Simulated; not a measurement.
**The perfect zigzag graphene nanoribbon (N = 9, H edges)**

Aim: is the zigzag graphene nanoribbon (N = 9, H edges) a metal or a semiconductor?

Main program and level: unnamed code; DFT PBE, plane waves, PAW; relaxation of a wire's period, in the first sound run; inputs show where later runs differ.

### Step 1. Set-up

The cell holds 20 atoms: 2 H and 18 C. Cell: a = 26.890 Å, b = 7.000 Å, c = 2.460 Å, α = 90.0°, β = 90.0°, γ = 90.0°. Vacuum lies along a and b. The structure's axis is c.

### Step 2. The relaxed wire

Band widths follow the bond lengths, so the wire is relaxed first. The atoms and the third cell vector are free; the box across stays fixed as vacuum. Moments are seeded so that a magnetic state can form if it lies lower. A Fermi-Dirac smearing is set since the result may be a metal. The pressure printed is a third of the stress's trace over the whole box, vacuum included; only the stress along the axis is relaxed.

Input file input.yaml:

```yaml
crystal:
  lattice:
    - [26.89, 0.0, 0.0]
    - [0.0, 7.0, 0.0]
    - [0.0, 0.0, 2.4595121467]
  atoms:
    - { symbol: H, position: [0.130159911, 0.5, 0.0] }
    - { symbol: C, position: [0.169951655, 0.5, 0.0], spin: 0.5 }
    - { symbol: C, position: [0.275567125, 0.5, 0.0] }
    - { symbol: C, position: [0.328374861, 0.5, 0.0] }
    - { symbol: C, position: [0.433990331, 0.5, 0.0] }
    - { symbol: C, position: [0.486798066, 0.5, 0.0] }
    - { symbol: C, position: [0.592413537, 0.5, 0.0] }
    - { symbol: C, position: [0.645221272, 0.5, 0.0] }
    - { symbol: C, position: [0.750836742, 0.5, 0.0] }
    - { symbol: C, position: [0.803644478, 0.5, 0.0] }
    - { symbol: C, position: [0.196355522, 0.5, 0.5] }
    - { symbol: C, position: [0.249163258, 0.5, 0.5] }
    - { symbol: C, position: [0.354778728, 0.5, 0.5] }
    - { symbol: C, position: [0.407586463, 0.5, 0.5] }
    - { symbol: C, position: [0.513201934, 0.5, 0.5] }
    - { symbol: C, position: [0.566009669, 0.5, 0.5] }
    - { symbol: C, position: [0.671625139, 0.5, 0.5] }
    - { symbol: C, position: [0.724432875, 0.5, 0.5] }
    - { symbol: C, position: [0.830048345, 0.5, 0.5], spin: 0.5 }
    - { symbol: H, position: [0.869840089, 0.5, 0.5] }
magnetization:
  spin_polarized: true
kpoints:
  mp_grid: { grid: [1, 1, 33] }
scf:
  occupations: { method: fermi_dirac, width: 0.05 }
hamiltonian:
  xc: pbe
relax:
  cell: { fix: [a, b, alpha, beta, gamma] }
  max_steps: 60
```

Launch:

```
> dft run input.yaml --threads 4 --pin off --max-ram 16384MiB --backend cpu --events-out ev --progress --plain --runs-dir out
```

Numbers of over 12 decimals in the logs are rounded to 6 here.

Log:

```text
Engine: dft, x86_64-unknown-linux-gnu
Pseudopotentials: kind: paw
Pseudopotential: H, paw, valence charge 1, recommended cutoff 420 eV (normal), H.paw
Pseudopotential: C, paw, valence charge 4, recommended cutoff 420 eV (normal), C.paw
Functional definition: PBE
  parameter kappa = 0.804
  parameter beta = 0.066725
  exchange = pbe_x(kappa = kappa, mu = beta*pi^2/3)
  correlation = pbe_c(beta = beta)
Crystal: 20 atoms, lattice volume = 462.954 Å³
Basis set: ecut = 420 eV, 8983 PW (Γ), exchange–correlation on 360×96×36 points (8 copies of the dense FFT grid, shifted against one another)
Bands: 58, of which v1, the nominal top of the filled ones, is band 37 counted from 1 (36 counted from 0)
Symmetry: 8 space group operations
Space group: Pmma (ITA 51), of the structure as read, at distance tolerance 7.7e-5 Å
Magnetic group: BNS 51.289 (UNI 387), of the structure as read, at distance tolerance 7.7e-5 Å
k-points: 17 of 33
Non-local potential: H, projectors of the file, l = 0: 2, l = 1: 1
Non-local potential: C, projectors of the file, l = 0: 2, l = 1: 2, l = 2: 1
PAW form: soft (Blöchl's): semilocal exchange-correlation on the pseudo side does not see the compensation charge
PAW one-centre angular grid: H, 110 points (default); XC on 64 Gauss nodes
PAW one-centre angular grid: C, 110 points (default); XC on 64 Gauss nodes
Initial density: superposition of atomic densities (neutral atoms: chi_scale 0, normalization atom)
Starting moments: Σ|m| = 1 μB on 2 of 20 sites
Initial wavefunctions: pseudopotential atomic-orbital guess
Functional: x = pbe(κ = 0.804, μ = 0.219515), c = pbe(β = 0.066725)
SCF iter   1: F=—  HF=-4559.636261 eV  |F-HF|=—  |Δ(HF+E_count)|=         —  Δρ=4.15e-2 (↑3.91e-2 ↓4.15e-2)  dr2=2.85e1  dr2_m=6.72e-2  M=0.505 μB ∫|m|=0.676 μB  β_m=0.30  ethr=3.10e-3  ⟨swp⟩=9.2  Hψ=11077  notcnv=0  defer=150
preconditioner: auto → LDOS  [metal: Δε(μ)=0.093 eV  Ē_g=16.282 eV  σ=0.050 eV  W_gap=0.43  n_scr=60 (ndim 8)  ℏωp=14.8 eV  f_vac=0.526  D(μ)=0.77/eV (n_scr^D=4)]
spin=Collinear: LDOS preconditioning applied to the charge; magnetization (m = ρ↑ − ρ↓) channel mixes plain (no charge-response kernel on spin).
SCF iter   2: F=—  HF=-4551.765764 eV  |F-HF|=—  |Δ(HF+E_count)|=    7.87e0  Δρ=2.56e-2 (↑2.39e-2 ↓2.56e-2)  dr2=9.91e0  dr2_m=3.65e-2  M=0.507 μB ∫|m|=0.689 μB  β_m=0.30  ethr=3.10e-3  ⟨swp⟩=3.3  Hψ=4009  notcnv=0  defer=462
SCF iter   3: F=—  HF=-4548.116122 eV  |F-HF|=—  |Δ(HF+E_count)|=    3.65e0  Δρ=5.50e-3 (↑5.50e-3 ↓5.19e-3)  dr2=2.02e-1  dr2_m=2.06e-2  M=0.503 μB ∫|m|=0.688 μB  β_m=0.30  ethr=3.10e-3  ⟨swp⟩=4.7  Hψ=3686  notcnv=0  defer=461
SCF iter   4: F=—  HF=-4548.144066 eV  |F-HF|=—  |Δ(HF+E_count)|=   2.79e-2  Δρ=2.67e-3 (↑2.64e-3 ↓2.67e-3)  dr2=3.27e-2  dr2_m=1.10e-2  M=0.513 μB ∫|m|=0.711 μB  β_m=1.00  ethr=2.73e-4  ⟨swp⟩=4.4  Hψ=3536  notcnv=0  defer=442
SCF iter   5: F=—  HF=-4548.174837 eV  |F-HF|=—  |Δ(HF+E_count)|=   3.08e-2  Δρ=6.63e-4 (↑6.63e-4 ↓6.34e-4)  dr2=2.95e-3  dr2_m=5.87e-4  M=0.529 μB ∫|m|=0.768 μB  β_m=1.00  ethr=4.42e-5  ⟨swp⟩=2.1  Hψ=2853  notcnv=0  defer=441
SCF iter   6: F=—  HF=-4548.178032 eV  |F-HF|=—  |Δ(HF+E_count)|=   3.19e-3  Δρ=3.40e-4 (↑3.40e-4 ↓2.68e-4)  dr2=5.67e-4  dr2_m=1.44e-4  M=0.536 μB ∫|m|=0.806 μB  β_m=1.00  ethr=3.98e-6  ⟨swp⟩=2.1  Hψ=2861  notcnv=0  defer=441
SCF iter   7: F=—  HF=-4548.178960 eV  |F-HF|=—  |Δ(HF+E_count)|=   9.28e-4  Δρ=1.38e-4 (↑1.38e-4 ↓1.11e-4)  dr2=6.34e-5  dr2_m=4.06e-5  M=0.540 μB ∫|m|=0.827 μB  β_m=1.00  ethr=7.66e-7  ⟨swp⟩=2.2  Hψ=2947  notcnv=0  defer=441
SCF iter   8: F=—  HF=-4548.179225 eV  |F-HF|=—  |Δ(HF+E_count)|=   2.66e-4  Δρ=6.41e-5 (↑6.23e-5 ↓6.41e-5)  dr2=1.37e-5  dr2_m=1.16e-5  M=0.542 μB ∫|m|=0.840 μB  β_m=1.00  ethr=8.57e-8  ⟨swp⟩=2.0  Hψ=3023  notcnv=0  defer=441
SCF iter   9: F=—  HF=-4548.179338 eV  |F-HF|=—  |Δ(HF+E_count)|=   1.12e-4  Δρ=3.17e-5 (↑3.17e-5 ↓2.83e-5)  dr2=1.33e-6  dr2_m=3.51e-6  M=0.543 μB ∫|m|=0.847 μB  β_m=0.30  ethr=1.85e-8  ⟨swp⟩=2.0  Hψ=2781  notcnv=0  defer=441
Mixer restart at iter 9: flushing history
spin-set hold released at iteration 9 (site moments contracting): the magnetisation degrees of freedom join the quasi-Newton model from the next iteration; the mixer history was flushed
SCF iter  10: F=—  HF=-4548.179383 eV  |F-HF|=—  |Δ(HF+E_count)|=   4.50e-5  Δρ=2.71e-5 (↑2.71e-5 ↓2.51e-5)  dr2=5.47e-7  dr2_m=2.75e-6  M=0.543 μB ∫|m|=0.848 μB  β_m=0.65  ethr=1.80e-9  ⟨swp⟩=2.0  Hψ=2761  notcnv=0  defer=441
SCF iter  11: F=—  HF=-4548.179432 eV  |F-HF|=—  |Δ(HF+E_count)|=   4.89e-5  Δρ=1.23e-5 (↑1.23e-5 ↓1.14e-5)  dr2=4.71e-8  dr2_m=5.89e-7  M=0.544 μB ∫|m|=0.853 μB  β_m=0.82  ethr=7.39e-10  ⟨swp⟩=3.0  Hψ=3648  notcnv=0  defer=441
SCF iter  12: F=—  HF=-4548.179433 eV  |F-HF|=—  |Δ(HF+E_count)|=   9.86e-7  Δρ=6.69e-6 (↑4.76e-6 ↓6.69e-6)  dr2=2.76e-7  dr2_m=1.04e-7  M=0.544 μB ∫|m|=0.855 μB  β_m=0.80  ethr=6.36e-11  ⟨swp⟩=4.8  Hψ=6396  notcnv=0
SCF iter  13: F=—  HF=-4548.179433 eV  |F-HF|=—  |Δ(HF+E_count)|=   1.69e-7  Δρ=2.35e-6 (↑2.35e-6 ↓2.01e-6)  dr2=9.88e-8  dr2_m=6.52e-9  M=0.544 μB ∫|m|=0.856 μB  β_m=0.65  ethr=6.36e-11  ⟨swp⟩=2.0  Hψ=6909  notcnv=0
SCF iter  14: F=—  HF=-4548.179433 eV  |F-HF|=—  |Δ(HF+E_count)|=   1.08e-8  Δρ=3.87e-7 (↑3.54e-7 ↓3.87e-7)  dr2=8.09e-10  dr2_m=4.23e-10  M=0.544 μB ∫|m|=0.856 μB  β_m=0.66  ethr=6.36e-11  ⟨swp⟩=4.0  Hψ=5261  notcnv=0
SCF iter  15: F=-4548.179433 eV  HF=-4548.179433 eV  |F-HF|=3.56e-10  |Δ(HF+E_count)|=   1.40e-9  Δρ=1.69e-7 (↑1.45e-7 ↓1.69e-7)  dr2=1.50e-10  dr2_m=7.52e-11  M=0.544 μB ∫|m|=0.856 μB  ethr=1.09e-12  ⟨swp⟩=3.0  Hψ=3753  notcnv=0
SCF 1 converged in 15 iterations: F = -4548.179433 eV  dr2 = 1.50e-10
  greatest PAW one-centre occupation: 0.678 electrons in one spin orbital (limit 2), on the C atom at site 18 (counted from 0), in its partial waves of l = 0
relax step   1: F+E_penalty+E_count = -4548.17943271 eV  Δ(F+E_penalty+E_count) = +0.000e0 eV  max|allowed force component| = 1.623e0 eV/Å  Δτ_max = 0.0000 Å  P = +0.800 GPa  Ω = 462.954 Å³  fix = [a, b, alpha, beta, gamma]  reactions: a +1.761, b +0.112 GPa  (15 SCF iters, dr2 threshold 1.00e-7 eV, accepted)
Crystal: 20 atoms, lattice volume = 463.715 Å³
Basis set: ecut = 420 eV, 9011 PW (Γ), exchange–correlation on 360×96×36 points (8 copies of the dense FFT grid, shifted against one another)
Initial density: handed on by an earlier stage of this run
Starting moments: Σ|m| = 1 μB on 2 of 20 sites; this step starts from the density that it was given
Initial wavefunctions: those handed on with the density
[...]
relax step   5: F+E_penalty+E_count = -4548.24169164 eV  Δ(F+E_penalty+E_count) = -8.484e-5 eV  max|allowed force component| = 1.101e-3 eV/Å  Δτ_max = 0.0004 Å  P = +0.039 GPa  Ω = 463.892 Å³  energy of the carried Pulay correction = -1.140e-3 eV  fix = [a, b, alpha, beta, gamma]  reactions: a +0.007, b +0.110 GPa  (5 SCF iters, dr2 threshold 6.51e-9 eV, accepted)
Initial wavefunctions: pseudopotential atomic-orbital guess (no wavefunctions were taken with the density)
iter 1 solved again at ethr=3.10e-7 eV; its pass at ethr=3.10e-3 eV (dr2=2.30e-4 eV) is discarded
SCF iter   1: F=—  HF=-4548.242500 eV  |F-HF|=—  |Δ(HF+E_count)|=         —  Δρ=7.05e-6 (↑6.99e-6 ↓7.05e-6)  dr2=5.02e-8  dr2_m=2.09e-10  M=0.523 μB ∫|m|=0.825 μB  β_m=0.30  ethr=3.10e-7  ⟨swp⟩=12.0  Hψ=22939  notcnv=0  defer=37
eigensolver tolerance schedule: the retry pair's looser diagonalisation over-reported the residual by 4574.21 of it (diagonalisation noise at 0.84 of the residual, at the tolerance the schedule requests for it); recorded, not acted on — ethr = c·dr2/N_el stays at c = 1.0e-1
preconditioner: auto → LDOS  [metal: Δε(μ)=0.050 eV  Ē_g=14.327 eV  σ=0.050 eV  W_gap=0.24  n_scr=60 (ndim 8)  ℏωp=14.8 eV  f_vac=0.584  D(μ)=0.73/eV (n_scr^D=4)]
spin=Collinear: LDOS preconditioning applied to the charge; magnetization (m = ρ↑ − ρ↓) channel mixes plain (no charge-response kernel on spin).
SCF iter   2: F=—  HF=-4548.242582 eV  |F-HF|=—  |Δ(HF+E_count)|=   8.24e-5  Δρ=4.93e-6 (↑4.90e-6 ↓4.93e-6)  dr2=2.47e-8  dr2_m=1.19e-10  M=0.523 μB ∫|m|=0.825 μB  β_m=0.61  ethr=6.78e-11  ⟨swp⟩=3.1  Hψ=4323  notcnv=0  defer=30
SCF iter   3: F=—  HF=-4548.242648 eV  |F-HF|=—  |Δ(HF+E_count)|=   6.58e-5  Δρ=8.07e-7 (↑7.86e-7 ↓8.07e-7)  dr2=5.04e-9  dr2_m=1.99e-11  M=0.523 μB ∫|m|=0.825 μB  β_m=0.53  ethr=3.33e-11  ⟨swp⟩=2.6  Hψ=3153  notcnv=0  defer=30
SCF iter   4: F=—  HF=-4548.242652 eV  |F-HF|=—  |Δ(HF+E_count)|=   4.43e-6  Δρ=3.19e-7 (↑3.05e-7 ↓3.19e-7)  dr2=9.78e-10  dr2_m=1.04e-11  M=0.523 μB ∫|m|=0.825 μB  β_m=0.59  ethr=6.81e-12  ⟨swp⟩=2.5  Hψ=3097  notcnv=0  defer=30
SCF iter   5: F=—  HF=-4548.242652 eV  |F-HF|=—  |Δ(HF+E_count)|=   4.15e-8  Δρ=1.72e-7 (↑1.60e-7 ↓1.72e-7)  dr2=2.83e-10  dr2_m=5.65e-12  M=0.523 μB ∫|m|=0.825 μB  β_m=0.73  ethr=1.32e-12  ⟨swp⟩=2.4  Hψ=2731  notcnv=0  defer=30
SCF iter   6: F=-4548.242652 eV  HF=-4548.242652 eV  |F-HF|=2.06e-9  |Δ(HF+E_count)|=   3.40e-9  Δρ=2.79e-8 (↑2.60e-8 ↓2.79e-8)  dr2=3.92e-12  dr2_m=1.46e-12  M=0.523 μB ∫|m|=0.825 μB  ethr=1.00e-12  ⟨swp⟩=4.0  Hψ=5499  notcnv=0
SCF 6 converged in 6 iterations: F = -4548.242652 eV  dr2 = 3.92e-12
relax step   6: F+E_penalty+E_count = -4548.24265229 eV  Δ(F+E_penalty+E_count) = -9.606e-4 eV  max|allowed force component| = 1.057e-3 eV/Å  Δτ_max = 0.0000 Å  P = +0.042 GPa  Ω = 463.892 Å³  fix = [a, b, alpha, beta, gamma]  reactions: a +0.001, b +0.130 GPa  stress off target by 6.06e-3 GPa on what of the cell is left free  SCF on the basis re-selected at this cell (its energy is not comparable with the rows above)  (6 SCF iters)
basis re-selected at this cell: Δ(F+E_penalty+E_count) = -9.606e-4 eV, ΔP = +0.003 GPa vs the last step (what re-selecting the basis moved, of the pressure what is left beyond the Pulay correction that the steps carried, after the strain that the cell walked since its last selection, with what the two solves' SCF thresholds leave and, on support functions, any second-order correction that the steps lacked; it is no m [...]
SCF converged after 6 iterations
Magnetization: 0.5228 μB (37.2614 up, 36.7386 down)
Absolute magnetization: 0.8251 μB (∫|ρ↑−ρ↓|, with the PAW one-centre terms)
Spin contamination: 0.0108 ħ² per cell (⟨S²⟩ above its minimum at these occupations)
Per-site moments (μB) at R_I (Å): [(-0.00207225, 0.450504), (0.053788, 0.450504), (-0.010170, 0.586030), (0.00876881, 0.586655), (-0.00186656, 0.586818), (0.000205921, 0.586855), (0.00290207, 0.586818), (-0.00465715, 0.586655), (0.027204, 0.586030), (-0.022004, 0.580865), (-0.022004, 0.580865), (0.027204, 0.586030), (-0.00465715, 0.586655), (0.00290207, 0.586818), (0.000205921, 0.586855), (-0.00186656, 0.586818), (0.00876881, 0.586655), (-0.010170, 0.586030), (0.053788, 0.450504), (-0.00207225, 0.450504)]
Free energy (F): -4548.242652 eV
Harris-Foulkes:  -4548.242652 eV  (|F-HF|=2.06e-9)
Internal energy: -4548.236429 eV  (E = F + TS)
E sigma→0 (E₀):  -4548.239541 eV
Entropy (-TS):   -0.006224 eV (-0.311 meV/atom)
Fermi energy:    -0.156434 eV
--- Per-component energies (eV) ---
  E_band       = -677.203663
  E_kinetic    = 1660.495491
  E_local      = -17205.359852  (includes V_loc(G=0)·N_el)
  E_nonlocal   = 494.768956
  E_hartree    = 7793.680083
  E_xc         = -880.548726
  E_vxc        = -1090.775738  (∫ρ·V_xc dr)
  E_paw        = -1789.180997  (= ΣΔE_a)
  E_vpaw       = -123.690169  (= ΣTr[D̂ρ^β])
  E_aug_tail   = -0.002609  (compensation charges beyond the density's cutoff)
  E_ewald      = 5377.911226
  E_smearing   = -0.006224  (= −TS)
  E_closure    = 0.000000  (closes the sum)
  Σ components = -4548.242652   (vs F -4548.242652, Δ=0.00e0)
--- Forces (eV/Å), atoms counted from 1 ---
  atom   1  H      0.00070208     0.00000000     0.00000000
  atom   2  C     -0.00105658     0.00000000     0.00000000
  atom   3  C     -0.00095305     0.00000000     0.00000000
  atom   4  C      0.00084584     0.00000000     0.00000000
  atom   5  C     -0.00069403     0.00000000     0.00000000
  atom   6  C      0.00066465     0.00000000     0.00000000
  atom   7  C     -0.00075014     0.00000000     0.00000000
  atom   8  C      0.00087960     0.00000000     0.00000000
  atom   9  C     -0.00050214     0.00000000     0.00000000
  atom  10  C     -0.00025471     0.00000000     0.00000000
  atom  11  C      0.00025471     0.00000000     0.00000000
  atom  12  C      0.00050214     0.00000000     0.00000000
  atom  13  C     -0.00087960     0.00000000     0.00000000
  atom  14  C      0.00075014     0.00000000     0.00000000
  atom  15  C     -0.00066465     0.00000000     0.00000000
  atom  16  C      0.00069403     0.00000000     0.00000000
  atom  17  C     -0.00084584     0.00000000     0.00000000
  atom  18  C      0.00095305     0.00000000     0.00000000
  atom  19  C      0.00105658     0.00000000     0.00000000
  atom  20  H     -0.00070208     0.00000000     0.00000000
  max |Σ_I F_I| component: 0.00e0 eV/Å
--- Stress (GPa, compression-positive) ---
        0.000692       0.000000       0.000000
        0.000000       0.130098       0.000000
        0.000000       0.000000      -0.006055
  P = ⅓ Tr σ = 0.0416 GPa (0.416 kbar)
--- Relaxed structure (5 steps of the walk, 5 accepted, 1 SCFs on fresh bases) ---
  F+E_penalty+E_count = -4548.24265229 eV   max|allowed force component| = 1.057e-3 eV/Å   (the final SCF, on the basis selected at the relaxed cell)
  cell:  # Å, volume = 463.8923 Å³
    - [26.89, 0.0, 0.0]
    - [0.0, 7.0, 0.0]
    - [0.0, 0.0, 2.464497]
  atoms:
    - { symbol: H, position: [0.128732, 0.5, 0.0] }
    - { symbol: C, position: [0.169347, 0.5, 0.0] }
    - { symbol: C, position: [0.274619, 0.5, 0.0] }
    - { symbol: C, position: [0.327800, 0.5, 0.0] }
    - { symbol: C, position: [0.433725, 0.5, 0.0] }
    - { symbol: C, position: [0.486779, 0.5, 0.0] }
    - { symbol: C, position: [0.592711, 0.5, 0.0] }
    - { symbol: C, position: [0.645793, 0.5, 0.0] }
    - { symbol: C, position: [0.751674, 0.5, 0.0] }
    - { symbol: C, position: [0.805309, 0.5, 0.0] }
    - { symbol: C, position: [0.194691, 0.5, 0.5] }
    - { symbol: C, position: [0.248326, 0.5, 0.5] }
    - { symbol: C, position: [0.354207, 0.5, 0.5] }
    - { symbol: C, position: [0.407289, 0.5, 0.5] }
    - { symbol: C, position: [0.513221, 0.5, 0.5] }
    - { symbol: C, position: [0.566275, 0.5, 0.5] }
    - { symbol: C, position: [0.672200, 0.5, 0.5] }
    - { symbol: C, position: [0.725381, 0.5, 0.5] }
    - { symbol: C, position: [0.830653, 0.5, 0.5] }
    - { symbol: H, position: [0.871268, 0.5, 0.5] }
```

Elapsed: 2.2 min, on 4 threads of Intel Xeon Platinum 8259CL at 2.50GHz (Skylake/Cascade Lake), shared host; peak memory 1.5 GiB; 8.3 min of CPU time.

Step by step:

```
step  energy less that of the first step (eV)  largest force component (eV/Å)  pressure (GPa)  volume (Å³)
   1                                   0.0000                          1.6228            0.80       462.95
   2                                  -0.0502                          0.7397            0.27       463.71
   3                                  -0.0624                          0.0297            0.10       463.71
   4                                  -0.0622                          0.0073            0.02       463.95
   5                                  -0.0623                          0.0011            0.04       463.89
  6*                                  -0.0632                          0.0011            0.04       463.89
```

Relaxation steps marked * repeat the geometry before them on a plane-wave basis chosen anew for their cell, so energy and pressure can jump there.

Forces are held to the 8 operations that the run works with; a distortion that breaks them can't arise in this run.

```
cell as run  before  after  change
      c (Å)   2.460  2.464  +0.2 %
```

The atoms that moved most (Å, along periodic axes as changes of fractional coordinates times the final cell, across vacuum about the mean position):

```
atom      dx     dy     dz  length
 C11  -0.045  0.000  0.000   0.045
 C10   0.045  0.000  0.000   0.045
  H1  -0.038  0.000  0.000   0.038
 H20   0.038  0.000  0.000   0.038
 C18   0.025  0.000  0.000   0.025
  C3  -0.025  0.000  0.000   0.025
  C9   0.023  0.000  0.000   0.023
 C12  -0.023  0.000  0.000   0.023
```

Final coordinates:

```cif
data_structure
_symmetry_space_group_name_H-M 'P 1'
_symmetry_Int_Tables_number 1
_cell_length_a 26.8900
_cell_length_b 7.0000
_cell_length_c 2.4645
_cell_angle_alpha 90.000
_cell_angle_beta 90.000
_cell_angle_gamma 90.000
_cell_volume 463.89
loop_
_atom_site_label
_atom_site_type_symbol
_atom_site_fract_x
_atom_site_fract_y
_atom_site_fract_z
_atom_site_occupancy
H1 H 0.12873 0.50000 0.00000 1
C2 C 0.16935 0.50000 0.00000 1
C3 C 0.27462 0.50000 0.00000 1
C4 C 0.32780 0.50000 0.00000 1
C5 C 0.43372 0.50000 0.00000 1
C6 C 0.48678 0.50000 0.00000 1
C7 C 0.59271 0.50000 0.00000 1
C8 C 0.64579 0.50000 0.00000 1
C9 C 0.75167 0.50000 0.00000 1
C10 C 0.80531 0.50000 0.00000 1
C11 C 0.19469 0.50000 0.50000 1
C12 C 0.24833 0.50000 0.50000 1
C13 C 0.35421 0.50000 0.50000 1
C14 C 0.40729 0.50000 0.50000 1
C15 C 0.51322 0.50000 0.50000 1
C16 C 0.56628 0.50000 0.50000 1
C17 C 0.67220 0.50000 0.50000 1
C18 C 0.72538 0.50000 0.50000 1
C19 C 0.83065 0.50000 0.50000 1
H20 H 0.87127 0.50000 0.50000 1
```

This step gave:

* energy at zero smearing: -4548.2395 eV
* total moment: 0.5228 μB
* absolute moment: 0.8251 μB
* cell length along the wire: 2.464 Å

The cell's length comes to 2.464 Å with an absolute moment of 0.83 μB a cell.

(Part 1 of 4 ends here.)

[Logs are printed without paths, hosts, clocks, repeated set-up lines and the standing remarks that a program may print on its own settings, such as how far it seeks lower states.]

[Hosts, paths, dates, database ids (printed as entryN), source tags and the programs' standing remarks are cut or masked in the printed files.]
